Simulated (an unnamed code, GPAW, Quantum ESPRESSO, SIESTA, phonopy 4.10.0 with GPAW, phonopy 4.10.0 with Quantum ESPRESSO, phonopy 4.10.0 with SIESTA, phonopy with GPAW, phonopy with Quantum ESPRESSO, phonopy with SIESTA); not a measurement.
# NaTaTe3 (Pm-3m): zone-centre modes from displaced atoms

Is this structure of NaTaTe3 (Pm-3m) stable at the zone centre, and do the programs agree?

Program: Quantum ESPRESSO 7.5. Level of theory: DFT PBEsol, plane waves, GBRV ultrasoft pseudopotentials (first level). Results are calculated unless marked as measured.

This is a report of a sequence of runs, with most program output left out.

The structure was built from a prototype and need not be the compound's stable phase.

### 1. The starting structure

Symmetry: Pm-3m, No. 221, cubic system. Conventional cell: a = 5.529 Å, b = 5.529 Å, c = 5.529 Å, α = 90.00°, β = 90.00°, γ = 90.00°. Na has 12 Te at 3.91 Å nearest. Nearest to Ta lie 6 Te at 2.76 Å. Nearest to Te lie 2 Ta at 2.76 Å and 4 Na at 3.91 Å. Farther neighbours and most contacts between anions are not listed.

### 2. A probe with smearing

A cheap run with smearing and empty bands tells whether the crystal has a gap, which sets the smearing width and the k meshes later on.

This step: DFT PBEsol, scalar-relativistic, plane waves, PAW; PAW set soft_1 (unnamed code).

Contents of input.yaml:

```yaml
crystal:
  lattice:
    - [5.529, 0.0, 0.0]
    - [0.0, 5.529, 0.0]
    - [0.0, 0.0, 5.529]
  atoms:
    - { symbol: Na, position: [0.0, 0.0, 0.0] }
    - { symbol: Ta, position: [0.5, 0.5, 0.5] }
    - { symbol: Te, position: [0.5, 0.5, 0.0] }
    - { symbol: Te, position: [0.5, 0.0, 0.5] }
    - { symbol: Te, position: [0.0, 0.5, 0.5] }
kpoints:
  mp_grid: { grid: [4, 4, 4] }
hamiltonian:
  xc: pbesol
  pseudopotentials: { kind: paw, paw: { folder: soft_1 }, xc_functional: pbe }
scf:
  occupations: { method: gaussian, width: 0.1 }
output:
  forces: true
  stress: true
  eigenvalues: true
```

The run is started by

```console
$ dft run input.yaml --threads 4 --pin off --max-ram 9216MiB --backend cpu --events-out ev --progress --plain --runs-dir out
```

Elapsed: 1.6 s, on 4 threads of Arm Neoverse V1, shared host; peak memory 0.49 GiB.

Worked out from the results:

```yaml
pressure: -2.838 GPa
volume_per_atom: 33.80 Å³
gap_on_the_k_mesh: 0 eV
```

No gap opens on this mesh, so smearing is kept; the start stands at -2.8 GPa.

### 3. Relaxing the cell, Quantum ESPRESSO PBEsol

A level has its own equilibrium cell, which is sought here; levels that aren't relaxed below take the first one's cell. Plane waves with GBRV ultrasoft potentials: the basis doesn't move with the atoms and converges with the cutoff.

This step: DFT PBEsol, plane waves, GBRV ultrasoft pseudopotentials (Quantum ESPRESSO 7.5).

Contents of relax.py:

```python
import os
import numpy as np
from ase.io import read, write
from ase.calculators.espresso import Espresso, EspressoProfile
from ase.constraints import FixSymmetry
from ase.optimize import BFGS
from ase.filters import FrechetCellFilter

def calculator(label):
    return Espresso(profile=EspressoProfile(command='mpirun -n 4 pw.x -nk 4', pseudo_dir=os.path.abspath('pseudo')), directory=label,
                    pseudopotentials={'Na': 'Na.upf', 'Ta': 'Ta.upf', 'Te': 'Te.upf'}, kpts=(6, 6, 6),
                    input_data=dict(ecutwfc=61.0, ecutrho=366.0, occupations='smearing', smearing='fd', degauss=0.00735, conv_thr=1e-10,
                                    mixing_beta=0.7, electron_maxstep=200, tprnfor=True, tstress=True, disk_io='none'))

atoms = read('POSCAR')
atoms.set_constraint(FixSymmetry(atoms, symprec=1e-3))
atoms.calc = calculator('relax')
opt = BFGS(FrechetCellFilter(atoms), trajectory='relax.traj')
if not opt.run(fmax=0.002, steps=80):
    raise RuntimeError('relaxation not converged')
print('cell', atoms.cell.cellpar().round(4), 'volume per atom', round(atoms.get_volume() / len(atoms), 4))
```

Contents of POSCAR:

```
Na Ta Te
 1.0000000000000000
     5.5289999999999999    0.0000000000000000    0.0000000000000000
     0.0000000000000000    5.5289999999999999    0.0000000000000000
     0.0000000000000000    0.0000000000000000    5.5289999999999999
 Na  Ta  Te 
   1   1   3
Direct
  0.0000000000000000  0.0000000000000000  0.0000000000000000
  0.5000000000000000  0.5000000000000000  0.5000000000000000
  0.5000000000000000  0.5000000000000000  0.0000000000000000
  0.5000000000000000  0.0000000000000000  0.5000000000000000
  0.0000000000000000  0.5000000000000000  0.5000000000000000
```

The run is started by

```console
$ python relax.py
```

The steps of the relaxation:

```csv
step,energy less that of the first step (eV),volume (Å³)
1,0.0000,169.02
2,-0.0105,168.29
3,-0.0624,160.49
4,-0.0627,161.00
```

```csv
"conventional cell, symmetrised",before,after,change
a (Å),5.529,5.440,-1.6 %
b (Å),5.529,5.440,-1.6 %
c (Å),5.529,5.440,-1.6 %
volume (Å³/atom),33.80,32.20,-4.7 %
```

Final coordinates:

```cif
data_structure
_symmetry_space_group_name_H-M 'P 1'
_symmetry_Int_Tables_number 1
_cell_length_a 5.4401
_cell_length_b 5.4401
_cell_length_c 5.4401
_cell_angle_alpha 90.000
_cell_angle_beta 90.000
_cell_angle_gamma 90.000
_cell_volume 161.00
loop_
_atom_site_label
_atom_site_type_symbol
_atom_site_fract_x
_atom_site_fract_y
_atom_site_fract_z
_atom_site_occupancy
Na1 Na 0.00000 0.00000 0.00000 1
Ta2 Ta 0.50000 0.50000 0.50000 1
Te3 Te 0.50000 0.50000 0.00000 1
Te4 Te 0.50000 0.00000 0.50000 1
Te5 Te 0.00000 0.50000 0.50000 1
```

Numbers from this step:

| Quantity | Value |
| --- | --- |
| volume per atom | 32.20 Å³ |

The cutoff is raised for this step, since the stress converges more slowly than the forces and a low one would shrink the cell.

### 4. Forces on displaced atoms, Quantum ESPRESSO PBEsol (own cell)

At the zone centre all cells move alike, so single atoms of the unit cell are moved, by 0.02 Å along the few directions that symmetry leaves unlike.

Contents of forces.py:

```python
import os
import numpy as np
from ase.io import read, write
from ase.calculators.espresso import Espresso, EspressoProfile
from glob import glob

def calculator(label):
    return Espresso(profile=EspressoProfile(command='mpirun -n 4 pw.x -nk 4', pseudo_dir=os.path.abspath('pseudo')), directory=label,
                    pseudopotentials={'Na': 'Na.upf', 'Ta': 'Ta.upf', 'Te': 'Te.upf'}, kpts=(6, 6, 6),
                    input_data=dict(ecutwfc=45.0, ecutrho=270.0, occupations='smearing', smearing='fd', degauss=0.00735, conv_thr=1e-10,
                                    mixing_beta=0.7, electron_maxstep=200, tprnfor=True, tstress=False, disk_io='none'))

forces = []
for name in sorted(glob('POSCAR-*')):
    atoms = read(name, format='vasp')
    atoms.calc = calculator(name.replace('POSCAR', 'disp'))
    forces.append(atoms.get_forces())
    print(name, 'energy', round(atoms.get_potential_energy(), 6), 'eV  largest force', round(float(abs(forces[-1]).max()), 5), 'eV/A', flush=True)
np.save('forces.npy', np.array(forces))
```

Contents of POSCAR:

```
Na Ta Te
 1.0000000000000000
     5.4401425000000003    0.0000000000000000    0.0000000000000000
     0.0000000000000000    5.4401425000000003    0.0000000000000000
     0.0000000000000000    0.0000000000000000    5.4401425000000003
 Na  Ta  Te 
   1   1   3
Direct
  0.0000000000000000  0.0000000000000000  0.0000000000000000
  0.5000000000000000  0.5000000000000000  0.5000000000000000
  0.5000000000000000  0.5000000000000000  0.0000000000000000
  0.5000000000000000  0.0000000000000000  0.5000000000000000
  0.0000000000000000  0.5000000000000000  0.5000000000000000
```

Contents of displace.py:

```python
import phonopy
from phonopy.interface.calculator import read_crystal_structure, write_supercells_with_displacements

cell, info = read_crystal_structure('POSCAR', interface_mode='vasp')
ph = phonopy.Phonopy(cell, supercell_matrix=[1, 1, 1], primitive_matrix='P')
ph.generate_displacements(distance=0.02)
write_supercells_with_displacements('vasp', ph.supercell, ph.supercells_with_displacements)
ph.save('phonopy_disp.yaml')
print(len(ph.supercells_with_displacements), 'displaced supercells of', len(ph.supercell), 'atoms')
```

The run is started by

```console
$ python displace.py
$ python forces.py
```

The largest force components lie between 0.0043 and 0.17 eV/Å; forces this small want a tight SCF. The forces are taken at 45 Ry, well under the cutoff of the relaxation, so they carry a larger basis error.

### 5. Force constants by phonopy, Quantum ESPRESSO PBEsol (own cell)

Forces over shifts give the constants, symmetry fills in the rest, and the drift of the forces is removed so that the acoustic modes vanish at Γ.

Contents of phonons.py:

```python
import numpy as np
import phonopy

ph = phonopy.load('phonopy_disp.yaml', produce_fc=False, is_nac=False)
f = np.load('forces.npy')
ph.forces = f - f.mean(axis=1, keepdims=True)
ph.produce_force_constants()
ph.symmetrize_force_constants()
ph.run_qpoints([[0, 0, 0]])
print('THz', np.round(ph.qpoints.frequencies[0], 3))
ph.set_irreps([0, 0, 0], degeneracy_tolerance=0.05)
ph.show_irreps()
```

The run is started by

```console
$ python phonons.py
```

Numbers from this step:

* highest optical zone-centre mode (no LO-TO term): 184.0 cm⁻¹
* lowest optical zone-centre mode: -51.31 cm⁻¹

No LO-TO term; unit eigenvectors of the mass-weighted matrix. Modes at Γ, with each element's share of the kinetic energy (negative means imaginary):

```csv
mode,frequency (cm⁻¹),symmetry,Na %,Ta %,Te %
1,-51.3,T1u,96,1,3
2,-51.3,T1u,96,1,3
3,-51.3,T1u,96,1,3
4,-32.1,T2u,0,0,100
5,-32.1,T2u,0,0,100
6,-32.1,T2u,0,0,100
7,-29.6,T1u,0,47,53
8,-29.6,T1u,0,47,53
9,-29.6,T1u,0,47,53
10,0.0,T1u,4,31,65
11,0.0,T1u,4,31,65
12,0.0,T1u,4,31,65
13,184.0,T1u,0,21,79
14,184.0,T1u,0,21,79
15,184.0,T1u,0,21,79
```

Displacements in mode 2 (-51.3 cm⁻¹), the largest set to 1:
```
Na1  0.06  0.31  1.00
Ta2  0.00 -0.01 -0.04
Te3  0.00 -0.01 -0.04
Te4  0.00 -0.01 -0.04
Te5  0.00 -0.01 -0.04
```

Displacements in mode 5 (-32.1 cm⁻¹), the largest set to 1:
```
Na1  0.00  0.00  0.00
Ta2  0.00  0.00  0.00
Te3 -0.20  0.84  0.00
Te4  0.20  0.00  1.00
Te5  0.00 -0.84 -1.00
```

The lowest optical mode at Γ is imaginary, 51i cm⁻¹.

### 6. Forces on displaced atoms, SIESTA PBEsol DZP

Strictly confined atomic orbitals (DZP) keep the basis small; forces then carry an error of the basis and a ripple from the real-space grid.

This step: DFT PBEsol, numerical atomic orbitals (DZP), PseudoDojo norm-conserving pseudopotentials converted to PSML (SIESTA 5.4.2).

Contents of forces.py:

```python
import os
import numpy as np
from ase.io import read, write
from ase.units import Rydberg
from ase.calculators.siesta import Siesta
from ase.calculators.siesta.parameters import Species
from glob import glob

def calculator(label):
    return Siesta(label='siesta', directory=label, command='mpirun -n 4 siesta < PREFIX.fdf > PREFIX.out', xc='PBEsol', basis_set='DZP',
                  energy_shift=0.005 * Rydberg, mesh_cutoff=800 * Rydberg, spin='non-polarized', pseudo_path=os.path.abspath('pseudo'), symlink_pseudos=True,
                  species=[Species(symbol=e, basis_set='DZP', pseudopotential=e + '.psml') for e in ['Na', 'Ta', 'Te']],
                  fdf_arguments={'kgrid.MonkhorstPack': ['8 0 0 0.0', '0 8 0 0.0', '0 0 8 0.0'], 'SCF.DM.Tolerance': 1e-6, 'MaxSCFIterations': 200, 'SCF.MustConverge': True,
                                 'ElectronicTemperature': '0.1 eV', 'SCF.Mixer.Weight': 0.2, 'SCF.Mixer.History': 8, 'Diag.ParallelOverK': True,
                                 'Grid.CellSampling': ['0.5 0.5 0.0', '0.5 0.0 0.5', '0.0 0.5 0.5']})

forces = []
for name in sorted(glob('POSCAR-*')):
    atoms = read(name, format='vasp')
    atoms.calc = calculator(name.replace('POSCAR', 'disp'))
    forces.append(atoms.get_forces())
    print(name, 'energy', round(atoms.get_potential_energy(), 6), 'eV  largest force', round(float(abs(forces[-1]).max()), 5), 'eV/A', flush=True)
np.save('forces.npy', np.array(forces))
```

POSCAR is that of step 4.

displace.py is that of step 4.

The run is started by

```console
$ python displace.py
$ python forces.py
```

Numbers from this step:

```yaml
net_force_left_over_by_displaced_cell: 1.30e-4, 1.00e-4, 5.00e-5 eV/Å
```

The largest force components lie between 0.011 and 0.16 eV/Å.

### 7. Force constants by phonopy, SIESTA PBEsol DZP

phonons.py is that of step 5.

The run is started by

```console
$ python phonons.py
```

Numbers from this step:

| Item | Value |
| --- | --- |
| highest optical zone-centre mode (no LO-TO term) | 183.1 cm⁻¹ |
| lowest optical zone-centre mode | -82.04 cm⁻¹ |

No LO-TO term; unit eigenvectors of the mass-weighted matrix. Modes at Γ, with each element's share of the kinetic energy (negative means imaginary):

```csv
mode,frequency (cm⁻¹),symmetry,Na %,Ta %,Te %
1,-82.0,T1u,94,0,6
2,-82.0,T1u,94,0,6
3,-82.0,T1u,94,0,6
4,-43.2,T1u,2,49,49
5,-43.2,T1u,2,49,49
6,-43.2,T1u,2,49,49
7,-29.8,T2u,0,0,100
8,-29.8,T2u,0,0,100
9,-29.8,T2u,0,0,100
10,0.0,T1u,4,31,65
11,0.0,T1u,4,31,65
12,0.0,T1u,4,31,65
13,183.1,T1u,0,20,80
14,183.1,T1u,0,20,80
15,183.1,T1u,0,20,80
```

Displacements in mode 1 (-82.0 cm⁻¹), the largest set to 1:
```
Na1  0.00  0.07  1.00
Ta2  0.00  0.00  0.00
Te3  0.00 -0.01 -0.03
Te4  0.00  0.00 -0.07
Te5  0.00 -0.01 -0.07
```

Displacements in mode 13 (183.1 cm⁻¹), the largest set to 1:
```
Na1  0.00 -0.01  0.01
Ta2  0.00  0.32 -0.44
Te3  0.00  0.14  1.00
Te4  0.00 -0.74 -0.19
Te5  0.00  0.14 -0.19
```

The highest optical mode goes from 184.0 cm⁻¹ in the first level to 183.1 cm⁻¹ in the same cell.

### 8. Side by side: Quantum ESPRESSO PBEsol GBRV ultrasoft 45 (own cell) and SIESTA PBEsol DZP

Both runs label their modes, so like is set beside like.

Numbers from this step:

| Item | Value |
| --- | --- |
| root-mean-square difference | 16.83 cm⁻¹ |
| largest difference | 30.73 cm⁻¹ |

Optical modes, paired by symmetry label. Frequencies side by side, by row:

```csv
q (reciprocal lattice),mode,Quantum ESPRESSO PBEsol GBRV ultrasoft 45 (own cell) (cm⁻¹),SIESTA PBEsol DZP (cm⁻¹)
0 0 0,1,-51.31,-82.04
0 0 0,2,-51.31,-82.04
0 0 0,3,-51.31,-82.04
0 0 0,4,-32.11,-29.81
0 0 0,5,-32.11,-29.81
0 0 0,6,-32.11,-29.81
0 0 0,7,-29.65,-43.17
0 0 0,8,-29.65,-43.17
0 0 0,9,-29.65,-43.17
0 0 0,13,184,183.1
0 0 0,14,184,183.1
0 0 0,15,184,183.1
```

The largest difference on the solved modes is 30.7 cm⁻¹, 17 % of the first level's highest frequency, on a mode that goes from 51i to 82i cm⁻¹.

### 9. Forces on displaced atoms, GPAW LDA szp(dzp)

Atomic orbitals (szp(dzp)) on a grid make a smaller and less complete basis than plane waves.

This step: DFT LDA, scalar-relativistic, numerical atomic orbitals (szp(dzp)), GPAW PAW setups (GPAW 26.7.0).

Contents of forces.py:

```python
import os
import numpy as np
from ase.io import read, write
from gpaw import GPAW, FermiDirac
from glob import glob
from ase.parallel import parprint, world

def calculator(label):
    return GPAW(mode='lcao', basis='szp(dzp)', h=0.14, xc='LDA', kpts={'size': (8, 8, 8), 'gamma': True},
                occupations=FermiDirac(0.1), convergence={'density': 1e-7}, maxiter=200, txt=label + '.txt')

forces = []
for name in sorted(glob('POSCAR-*')):
    atoms = read(name, format='vasp')
    atoms.calc = calculator(name.replace('POSCAR', 'disp'))
    forces.append(atoms.get_forces())
    parprint(name, 'energy', round(atoms.get_potential_energy(), 6), 'eV  largest force', round(float(abs(forces[-1]).max()), 5), 'eV/A', flush=True)
if world.rank == 0:
    np.save('forces.npy', np.array(forces))
```

POSCAR is that of step 6.

displace.py is that of step 6.

The run is started by

```console
$ python displace.py
$ mpirun -n 4 gpaw python forces.py
```

Numbers from this step:

* net force left over, by displaced cell: 1.80e-4, 0.00161, 0.00515 eV/Å

The largest force components lie between 0.0066 and 0.16 eV/Å.

### 10. From forces to phonons, GPAW LDA szp(dzp)

phonons.py is that of step 7.

The run is started by

```console
$ python phonons.py
```

Worked out from the results:

- lowest optical zone-centre mode: -68.05 cm⁻¹

No LO-TO term; unit eigenvectors of the mass-weighted matrix. Modes at Γ, with each element's share of the kinetic energy (negative means imaginary):

```csv
mode,frequency (cm⁻¹),Na %,Ta %,Te %
1,-68.0,94,0,6
2,-68.0,94,0,6
3,-68.0,94,0,6
4,-41.0,0,0,100
5,-41.0,0,0,100
6,-41.0,0,0,100
7,-39.5,2,49,48
8,-39.5,2,49,48
9,-39.5,2,49,48
10,0.0,4,31,65
11,0.0,4,31,65
12,0.0,4,31,65
13,183.1,0,20,80
14,183.1,0,20,80
15,183.1,0,20,80
```

The highest optical mode goes from 184.0 cm⁻¹ in the first level to 183.1 cm⁻¹ in the same cell, which was relaxed with PBEsol and not with LDA.

### 11. Side by side: Quantum ESPRESSO PBEsol GBRV ultrasoft 45 (own cell) and GPAW LDA szp(dzp)

Modes are paired by rank here, not by symmetry.

Numbers from this step:

```
root-mean-square difference : 10.68 cm⁻¹
largest difference          : 16.74 cm⁻¹
```

Mode numbers are those of the first run; the acoustic modes at Γ are left out. Frequencies side by side, by row:

```csv
q (reciprocal lattice),mode,Quantum ESPRESSO PBEsol GBRV ultrasoft 45 (own cell) (cm⁻¹),GPAW LDA szp(dzp) (cm⁻¹)
0 0 0,1,-51.31,-68.05
0 0 0,2,-51.31,-68.05
0 0 0,3,-51.31,-68.05
0 0 0,4,-32.11,-40.98
0 0 0,5,-32.11,-40.98
0 0 0,6,-32.11,-40.98
0 0 0,7,-29.65,-39.48
0 0 0,8,-29.65,-39.48
0 0 0,9,-29.65,-39.48
0 0 0,13,184,183.1
0 0 0,14,184,183.1
0 0 0,15,184,183.1
```

The largest difference on the solved modes is 16.7 cm⁻¹, 9.1 % of the first level's highest frequency, between 51i and 68i cm⁻¹ as paired by rank.

### 12. All levels side by side

Results are set side by side.

Optical modes at the zone centre, no LO-TO term. Levels:

```csv
level,volume (Å³/atom),highest (cm⁻¹),median (cm⁻¹),lowest optical (cm⁻¹),imaginary modes
Quantum ESPRESSO PBEsol GBRV ultrasoft 45 (own cell),32.2,184,-30.9,-51.3,9
SIESTA PBEsol DZP,32.2,183.1,-36.5,-82,9
GPAW LDA szp(dzp),32.2,183.1,-40.2,-68,9
```

The highest mode spans 183.1 to 184.0 cm⁻¹ over the rows.

### 13. Outcome

| Quantity | Value |
| --- | --- |
| space group after relaxation | Pm-3m |
| highest and lowest optical mode, Quantum ESPRESSO PBEsol GBRV ultrasoft 45 (own cell) | 184 and -51 cm⁻¹ |
| highest and lowest optical mode, SIESTA PBEsol DZP | 183 and -82 cm⁻¹ |
| highest and lowest optical mode, GPAW LDA szp(dzp) | 183 and -68 cm⁻¹ |
| highest optical zone-centre mode (no LO-TO term) (first level) | 184.0 cm⁻¹ |

What this shows: With Quantum ESPRESSO PBEsol the optical modes of NaTaTe3 at the zone centre run from 51i to 184 cm⁻¹, so the structure is a saddle point at this level. In the first level's cell, GPAW LDA szp(dzp) misses Quantum ESPRESSO PBEsol GBRV ultrasoft 45 by 5.8 %, and SIESTA PBEsol DZP, the farthest, misses it by 9.1 % of its highest frequency (root mean square). SIESTA PBEsol DZP and GPAW LDA szp(dzp) stand 5.0 % apart by the same measure. Imaginary modes count as negative numbers here; near zero a small change of the force constants moves a frequency far, so these shares overstate differences in soft modes and another measure could rank the levels otherwise. The levels ran on unlike k meshes (6×6×6 and 8×8×8), which enters the differences in a metal. Where modes are paired by rank, a crossing of modes can hide larger changes than these shares show. Every level has imaginary modes at the zone centre, so this structure is a saddle point. These are harmonic frequencies at zero temperature: anharmonic shifts and linewidths and thermal expansion are left out. Spin-orbit coupling is left out, which can matter for the heavy elements here. In a metal the frequencies hang on the k mesh and the smearing, most of all near Kohn anomalies. The unnamed code's run uses PAW files made for PBE under another functional. The structure is a hypothetical one, built on a prototype. The electrons are smeared by 0.1 eV in the forces, which acts like an electron temperature; in a metal or semimetal, modes can move by several per cent with it and with the k mesh.

[Host names and launcher messages were left out of these logs when they were recorded.]

[Logs are printed without paths, hosts, clocks, repeated set-up lines and the standing remarks that a program may print on its own settings, such as how far it seeks lower states.]

[Hosts, paths, dates, database ids (printed as entryN), source tags and the programs' standing remarks are cut or masked in the printed files.]
